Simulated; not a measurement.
# Barriers and T(E) in Si/Ca, part 2 of 2

Aim: where the metal's Fermi level sits in the semiconductor's gap in Si/Ca, and what the stack passes. The semiconductor is Si diamond(111), undoped, with its far face capped by hydrogen, and the metal is Ca fcc(111), in direct contact. After relaxation the nearest pair at the metal is Ca–Si at 2.97 Å, along the normal. The common net has a side of 3.868 Å, which strains the semiconductor by +0.0 % and the metal by -0.9 %, against typed lattice constants near PBE's. The first steps treat the bulk crystals alone.

PBE DFT, plane waves, PAW files (the session's first sound run).

So far. Step 4 (Relaxing the interfaces): The largest force component on a free atom ends at 0.032 eV/Å. At one or more of this run's solves the program warned of density in the dipole ramp over its bound, where dipole, forces and levels can be off. Step 5 (The contact's transmission, atomic planes in the …): The semiconductor's channels close between -0.20 and +0.45 eV.

## 6. The contact's transmission, atomic planes in the barrier 10, gap between the electrodes 18.77 Å

System of this step: Si/Ca. The cell holds 32 atoms: 22 Si, 9 Ca and 1 H. Its edges and angles: a = 3.868 Å, b = 3.868 Å, c = 76.339 Å, α = 90.0°, β = 90.0°, γ = 120.0°. Regions: left electrode, 12 atoms (12 Si); barrier, 10 atoms (10 Si); right electrode, 9 atoms (9 Ca). Vacuum lies along c.

More semiconductor under the metal, by copies of a relaxed pair of planes.

Contents of input.yaml:

```yaml
crystal:
  lattice:
    - [3.868, 0.0, 0.0]
    - [-1.934, 3.3497862618, 0.0]
    - [0.0, 0.0, 76.3386846999]
  atoms:
    - { symbol: Si, position: [0.0, 0.0, 0.1113459059] }
    - { symbol: Si, position: [0.33333333, 0.66666667, 0.121688087] }
    - { symbol: Si, position: [0.33333333, 0.66666667, 0.1527146303] }
    - { symbol: Si, position: [0.66666667, 0.33333333, 0.1630568114] }
    - { symbol: Si, position: [0.66666667, 0.33333333, 0.1940833547] }
    - { symbol: Si, position: [0.0, 0.0, 0.2044255358] }
    - { symbol: Si, position: [0.0, 0.0, 0.2354520791] }
    - { symbol: Si, position: [0.33333333, 0.66666667, 0.2457942603] }
[... 20 atom lines left out ...]
    - { symbol: Ca, position: [0.66666667, 0.33333333, 0.8246773974] }
    - { symbol: Ca, position: [0.0, 0.0, 0.8664903845] }
    - { symbol: Ca, position: [0.33333333, 0.66666667, 0.9083033716] }
    - { symbol: H, position: [0.0, 0.0, 0.0916966284] }
kpoints:
  mp_grid: { grid: [8, 8, 1] }
scf:
  occupations: { method: fermi_dirac, width: 0.1 }
  max_iter: 150
hamiltonian:
  xc: pbe
efield:
  axis: 3
  dipole_correction: true
output:
  transmission:
    kmesh: [12, 12]
    e_range: [-2.5, 2.5]
    de: 0.05
    leads: [[4, 6], [27, 28]]
  dos: { projected: true, e_range: [-6, 5], de: 0.05 }
  write_potential: true
  write_density: true
  volumetric_format: npy
```

Started as:

```console
dft run input.yaml --threads 4 --pin off --max-ram 10240MiB --backend cpu --events-out ev --progress --plain --runs-dir out
```

The job ended after 5.2 min (4 threads of Arm Neoverse V1, shared host; peak memory 3 GiB).

Numbers from this step:

```yaml
free_energy: -30354.6337 eV
fermi_energy: 4.094 eV
potential_step_in_the_lower_lead: 32 meV
```

One spin. The transmission, zone mean by energy, zero at the Fermi level:

| energy (eV) | transmission, zone mean |
| --- | --- |
| -2.400 | 0.294 |
| -2.200 | 0.305 |
| -2.000 | 0.309 |
| -1.800 | 0.381 |
| -1.600 | 0.400 |
| -1.450 | 0.432 |
| -1.400 | 0.430 |
| -1.200 | 0.383 |
| -1.000 | 0.224 |
| -0.800 | 0.154 |
| -0.600 | 0.0424 |
| -0.400 | 0 |
| -0.200 | 0 |
| 0.000 | 0 |
| 0.200 | 0 |
| 0.400 | 3.9e-4 |
| 0.600 | 0.00966 |
| 0.800 | 0.0220 |
| 1.000 | 0.173 |
| 1.200 | 0.224 |
| 1.400 | 0.287 |
| 1.600 | 0.245 |
| 1.750 | 0.315 |
| 1.800 | 0.294 |
| 2.000 | 0.306 |
| 2.200 | 0.236 |
| 2.400 | 0.144 |

One spin. The open channels, zone mean by energy, zero at the Fermi level:

| energy (eV) | lower lead | upper lead |
| --- | --- | --- |
| -2.400 | 1.59 | 0.424 |
| -2.200 | 1.72 | 0.424 |
| -2.000 | 1.59 | 0.590 |
| -1.800 | 1.55 | 0.590 |
| -1.600 | 1.34 | 0.632 |
| -1.400 | 1.06 | 0.757 |
| -1.200 | 0.854 | 0.840 |
| -1.000 | 0.646 | 0.833 |
| -0.800 | 0.354 | 0.812 |
| -0.600 | 0.312 | 0.854 |
| -0.400 | 0.146 | 0.833 |
| -0.200 | 0 | 0.625 |
| 0.000 | 0 | 0.986 |
| 0.200 | 0 | 0.778 |
| 0.400 | 0.0417 | 0.986 |
| 0.600 | 0.208 | 1.26 |
| 0.800 | 0.333 | 1.05 |
| 1.000 | 0.583 | 1.22 |
| 1.200 | 0.75 | 1.11 |
| 1.400 | 1.03 | 1.07 |
| 1.600 | 1.36 | 0.944 |
| 1.800 | 1.74 | 0.903 |
| 2.000 | 1.99 | 0.778 |
| 2.200 | 2.15 | 0.611 |
| 2.400 | 2.08 | 0.590 |

Projected DOS an atom over height of the atomic layer and energy from the Fermi level. Layers: H Si Si Si Si Si Si Si Si Si Si Si Si Si Si Si Si Si Si Si Si Si Si Ca Ca Ca Ca Ca Ca Ca Ca Ca; projections on atoms miss part of the total, and the computed bands can run out at the top of the range; a column is the mean of 2 neighbouring layers, the last of those left over.

Ten even steps from '_' (0.00 states/eV) to '@' (0.85 states/eV), each cell a mean:
```
__..::::::::::::::..::..________
__......::::............________
______________________::........
____________________..==........
__________________..--##::----==
____..............::--**********
__....::::::::::::::==%%****####
..----==------====++**@@##%%####
::++**++********##**++**++++++++
--##%%############%%**++------==
--@@%%##%%####%%####%%****++++++
==@@**############%%%%++--------
==@@@@%%@@%%@@@@@@%%%%++--------
==##############**####--::::::..
==**##****************--::....::
++++++##********##**==........__
%%**++********++==--....________
::::::::::..............________
__......................________
....::....::........::..________
....::::::::::::::::--..________
....::::::::::::::--==::________
```
Columns: height of the atomic layer (Å) from 7.75 to 67.7 (not evenly spaced); rows upwards: energy from the Fermi level (eV) from -6 to 1.3.

The semiconductor's channels close between -0.25 and +0.40 eV. In the worse lead the potential repeats within 32 meV, which the program flags as too much for a lead, so the lead is short or a field runs through it. At one or more of this run's solves the program warned of density in the dipole ramp over its bound, where dipole, forces and levels can be off.

## 7. A check of the settings

This step: PBE DFT, plane waves, PAW files; ballistic transmission by layer matching between semi-infinite leads; changed: crystal.lattice = [[2.7076, 0.0, 0.0], [-1.3538, 2.34485038, 0.0], [0.0, 0.0, 49.00802624]].

System of this step: Si/Ca. The cell holds 28 atoms: 18 Si, 9 Ca and 1 H. Its edges and angles: a = 2.708 Å, b = 2.708 Å, c = 49.008 Å, α = 90.0°, β = 90.0°, γ = 120.0°. Regions: left electrode, 12 atoms (12 Si); barrier, 6 atoms (6 Si); right electrode, 9 atoms (9 Ca). Vacuum lies along c.

This run repeats an earlier one, its twin (the mis run, 6 atomic planes between the electrodes), with one setting changed (crystal.lattice; files written aside). The setting was drawn as a possible misstep, on purpose. Where the input is shown as a difference, that is against the step before, not the twin.

Contents of input.yaml:

```yaml
crystal:
  lattice:
    - [2.7076, 0.0, 0.0]
    - [-1.3538, 2.34485038, 0.0]
    - [0.0, 0.0, 49.00802624]
  atoms:
    - { symbol: Si, position: [0.0, 0.0, 0.1214086846] }
    - { symbol: Si, position: [0.33333333, 0.66666667, 0.1326855303] }
    - { symbol: Si, position: [0.33333333, 0.66666667, 0.1665160675] }
    - { symbol: Si, position: [0.66666667, 0.33333333, 0.1777929133] }
    - { symbol: Si, position: [0.66666667, 0.33333333, 0.2116234505] }
    - { symbol: Si, position: [0.0, 0.0, 0.2229002962] }
    - { symbol: Si, position: [0.0, 0.0, 0.2567308335] }
    - { symbol: Si, position: [0.33333333, 0.66666667, 0.2680076792] }
[... 16 atom lines left out ...]
    - { symbol: Ca, position: [0.0, 0.0, 0.8088327865] }
    - { symbol: Ca, position: [0.33333333, 0.66666667, 0.8544245819] }
    - { symbol: Ca, position: [0.66666667, 0.33333333, 0.9000163774] }
    - { symbol: H, position: [0.0, 0.0, 0.0999836226] }
kpoints:
  mp_grid: { grid: [8, 8, 1] }
scf:
  occupations: { method: fermi_dirac, width: 0.1 }
  max_iter: 150
hamiltonian:
  xc: pbe
efield:
  axis: 3
  dipole_correction: true
output:
  transmission:
    kmesh: [12, 12]
    e_range: [-2.5, 2.5]
    de: 0.05
    leads: [[4, 6], [23, 24]]
  dos: { projected: true, e_range: [-6, 5], de: 0.05 }
  write_potential: true
  write_density: true
  volumetric_format: npy
```

Wall time 69 s (4 threads); peak memory 1.1 GiB; 4.4 min of CPU time.

Residual by cycle:

cycle, log10 residual and a bar from the least value:
```
        1        4.3 ##############################
        2        2.1 ########################
        3        0.8 #####################
        4        0.2 ###################
        5       -0.9 #################
        6       -2.2 #############
        8       -3.6 ##########
        9       -4.1 ########
       10       -5.9 ####
       11       -5.7 ####
       12       -6.8 #
       13       -7.3
```

The run finished. A setting was moved off its sound value on purpose, so it serves as a test and not as the result.

The fault put into the input: a lattice far too small (crystal.lattice).

The mean transmission between -2.50 and +2.50 eV is 0.631 against 0.194 in the twin: a factor of 3.2, at 0.33 times the CPU time.

The two runs compared:

| quantity | this run | sound run | difference |
| --- | --- | --- | --- |
| free energy (eV) | -27553.06 | -27811.40 | 258 |
| Fermi energy (eV) | 15.764 | 3.8960 | 11.9 |
| transmission at the Fermi level (a spin, zone mean) | 0.68069 | 0 | 0.681 |
| channels of the lower lead | 1.6875 | 0 | 1.69 |
| channels of the upper lead | 1.2708 | 0.98611 | 0.285 |
| potential step in the lower lead (meV) | 38.1 | 32.6 | 5.5 |
| potential step in the upper lead (meV) | 42 | 6.5 | 35.5 |

The two runs differ clearly in the potential step in the upper lead: 42 meV against 6.5 meV.

## 8. Summary of results

```json
{"valence edge of the semiconductor lead against the Fermi level, 6 planes": "-0.20 eV", "conduction edge of the semiconductor lead against the Fermi level, 6 planes": "+0.45 eV", "valence edge of the semiconductor lead against the Fermi level, 10 planes": "-0.25 eV", "conduction edge of the semiconductor lead against the Fermi level, 10 planes": "+0.40 eV"}
```

What this shows: The metal's Fermi level lies in the gap of the semiconductor, 0.45 eV under the first conduction channel and 0.20 eV over the last valence one, as read in the lead, away from the contact; bands can bend on the way there. The edges are read from the typed mesh and energy grid, to 0.05 eV at best; the semiconductor's potential still steps by 33 meV a period, so they depend on where the lead is cut. Adding 4 atomic planes to the layer under the metal moves the conduction edge by -0.05 eV, about one grid step or less. The semiconductor is undoped and only a few nanometres thick, with its far face capped by hydrogen. A semilocal functional narrows gaps, and the two barriers add up to the gap, so their sum is too small. No spin-orbit coupling, phonons, disorder or image charges enter; the interfaces are ordered, one cell wide and lattice-matched by strain. Semilocal gaps are too small, which can bring a band edge of the barrier nearer to the Fermi level than it is.

[Logs are printed without paths, hosts, clocks, repeated set-up lines and the standing remarks that a program may print on its own settings, such as how far it seeks lower states.]

[Hosts, paths, dates, database ids (printed as entryN), source tags and the programs' standing remarks are cut or masked in the printed files.]
